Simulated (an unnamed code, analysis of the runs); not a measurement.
# Scatterers in a linear C chain, part 3 of 3

Which defect blocks the current most, and in which spin?

unnamed code; DFT PBE, plane waves, PAW; relaxation of a chain's period (the session's first sound run).

So far, transmission at the energy nearest the Fermi level, one spin: step 4 (the open system, 16 atoms, defect one atom moved sideways, not relaxed) 0.989; step 7 (transmission, 16 atoms, defect one C replaced by Ag) 0.267; step 10 (transmission between the leads, 17 atoms, defect O placed at the side, bridge …) 0.590.

## Step 12: The same system on other settings

This step: DFT PBE, plane waves, PAW; transmission of a junction in a chain; changed: output.transmission.reduced_basis = false, output.transmission.temperature = 600.0 (unnamed code).

System of this step: linear C chain, one atom moved sideways, not relaxed. The cell holds 16 atoms: 16 C. Its edges and angles: a = 7.500 Å, b = 7.500 Å, c = 20.520 Å, α = 90.0°, β = 90.0°, γ = 90.0°. Regions: held atoms, 8 atoms (8 C); free atoms, 8 atoms (8 C). Vacuum lies along a and b. The structure's axis is c.

The atoms of the transmission run (one atom moved sideways, not relaxed) are kept and the input is varied, to see whether the result depends on it. The ELF is not written this time.

File input.yaml:

```yaml
crystal:
  lattice:
    - [7.5, 0.0, 0.0]
    - [0.0, 7.5, 0.0]
    - [0.0, 0.0, 20.5202488094]
  atoms:
    - { symbol: C, position: [0.5, 0.5, 0.0] }
    - { symbol: C, position: [0.5, 0.5, 0.0625] }
    - { symbol: C, position: [0.5, 0.5, 0.125] }
    - { symbol: C, position: [0.5, 0.5, 0.1875] }
    - { symbol: C, position: [0.5, 0.5, 0.25] }
    - { symbol: C, position: [0.5, 0.5, 0.3125] }
    - { symbol: C, position: [0.5, 0.5, 0.375] }
    - { symbol: C, position: [0.5, 0.5, 0.4375] }
    - { symbol: C, position: [0.66, 0.5, 0.5] }
    - { symbol: C, position: [0.5, 0.5, 0.5625] }
    - { symbol: C, position: [0.5, 0.5, 0.625] }
    - { symbol: C, position: [0.5, 0.5, 0.6875] }
    - { symbol: C, position: [0.5, 0.5, 0.75] }
    - { symbol: C, position: [0.5, 0.5, 0.8125] }
    - { symbol: C, position: [0.5, 0.5, 0.875] }
    - { symbol: C, position: [0.5, 0.5, 0.9375] }
kpoints:
  mp_grid: { grid: [1, 1, 6] }
scf:
  occupations: { method: fermi_dirac, width: 0.05 }
hamiltonian:
  xc: pbe
output:
  transmission:
    e_range: [-2, 2]
    de: 0.035
    kmesh: [1, 1]
    reduced_basis: false
    leads: [[15, 0]]
    temperature: 600.0
  dos: { projected: true, e_range: [-4, 3] }
  write_potential: true
  write_density: true
  volumetric_format: npy
```

On the command line:

```bash
dft run input.yaml --threads 4 --pin off --max-ram 8192MiB --backend cpu --events-out ev --progress --plain --runs-dir out
```

Run time: 2.2 min. Hardware: 4 threads of Intel Xeon Platinum 8488C (Sapphire Rapids), shared host; peak memory 3 GiB; 8.4 min of CPU time.

This step gave:

```
energy at zero smearing                                      : -3993.5056 eV
transmission at the energy nearest the Fermi level, one spin : 0.9890
step of the lead's Hamiltonian                               : 13.3 meV
conductance of the junction                                  : 0.9890 G₀
```

Table of transmission, one spin by energy, zero at the Fermi level:

energy (eV), transmission, one spin and a bar from the least value:
```
    -2.00       0.39 
    -1.90       0.41 #
    -1.79       0.44 ###
    -1.69       0.48 ####
    -1.58       0.51 ######
    -1.48       0.55 ########
    -1.37       0.59 #########
    -1.23       0.64 ############
    -1.12       0.68 ##############
    -1.02       0.72 ###############
    -0.92       0.76 #################
    -0.81       0.79 ###################
    -0.70       0.83 ####################
    -0.60       0.86 ######################
    -0.49       0.88 #######################
    -0.39       0.91 ########################
    -0.28       0.93 #########################
    -0.18       0.96 ##########################
    -0.07       0.98 ###########################
    -0.01       0.99 ############################
     0.07       1.00 ############################
     0.17       1.02 #############################
     0.28       1.03 #############################
     0.38       1.04 ##############################
     0.48       1.04 ##############################
     0.59       1.04 ##############################
     0.69       1.03 #############################
     0.80       1.01 #############################
     0.91       0.99 ############################
     1.01       0.95 ##########################
     1.11       0.92 ########################
     1.22       0.87 ######################
     1.36       0.80 ###################
     1.47       0.75 #################
     1.57       0.70 ##############
     1.68       0.65 ############
     1.78       0.60 ##########
     1.89       0.55 #######
     1.99       0.50 #####
```

The open channels of the lead, one spin stays at 2 for energy from -2 to 1.99 eV.

It took 2.2 min against 12 s for the run it varies, and the conductance is 0.989 G₀ against 0.990 G₀.

The transmission at the energy nearest the Fermi level, one spin, channels at the energy nearest the Fermi level, one spin, step of the lead's Hamiltonian and conductance of the junction stay within 0.2 % plus 0.001 of the run it varies.

## Step 13: Results

```
conductance of the perfect wire                   : 2.00 G₀
conductance, one atom moved sideways, not relaxed : 0.990 G₀
thermopower, one atom moved sideways, not relaxed : -1.27 μV/K
conductance, one C replaced by Ag                 : 0.267 G₀
thermopower, one C replaced by Ag                 : 3.46 μV/K
conductance, O placed at the side, bridge site    : 0.591 G₀
thermopower, O placed at the side, bridge site    : -3.51 μV/K
```

**Reading.** The lowest conductance comes with one C replaced by Ag (0.267 G₀) and the highest with one atom moved sideways, not relaxed (0.990 G₀). With one atom moved sideways, not relaxed, 49 % of the conductance of that run's own lead (2.00 G₀) is left. With one C replaced by Ag, 13 % of the conductance of that run's own lead (2.00 G₀) is left, so it blocks most of the current. With O placed at the side, bridge site, 30 % of the conductance of that run's own lead (2.00 G₀) is left. Transport is coherent and elastic here: the atoms are frozen, so scattering by vibrations plays no part. With O placed at the side, bridge site several atoms of the wire itself moved far in the relaxation, so the changed stretch between the held leads may scatter as well as the defect. Adsorbates are named by the site where they were placed; the distances after each relaxation show where they ended. The free region is short: held atoms still bear up to 1.4 eV/Å after a relaxation. In 1 run the program finds the step of the lead's Hamiltonian too large, so longer leads may change the transmission. The adsorbed O moved by 0.9 Å in the relaxation, so the site named is where it was put. A cell with an odd number of electrons ran without spin; a level of the scatterer near the Fermi level could split if spin were allowed. The lead's cell of one atom keeps the chain straight and evenly spaced; a zigzag or dimerised form may lie lower.

[Logs are printed without paths, hosts, clocks, repeated set-up lines and the standing remarks that a program may print on its own settings, such as how far it seeks lower states.]

[Hosts, paths, dates, database ids (printed as entryN), source tags and the programs' standing remarks are cut or masked in the printed files.]
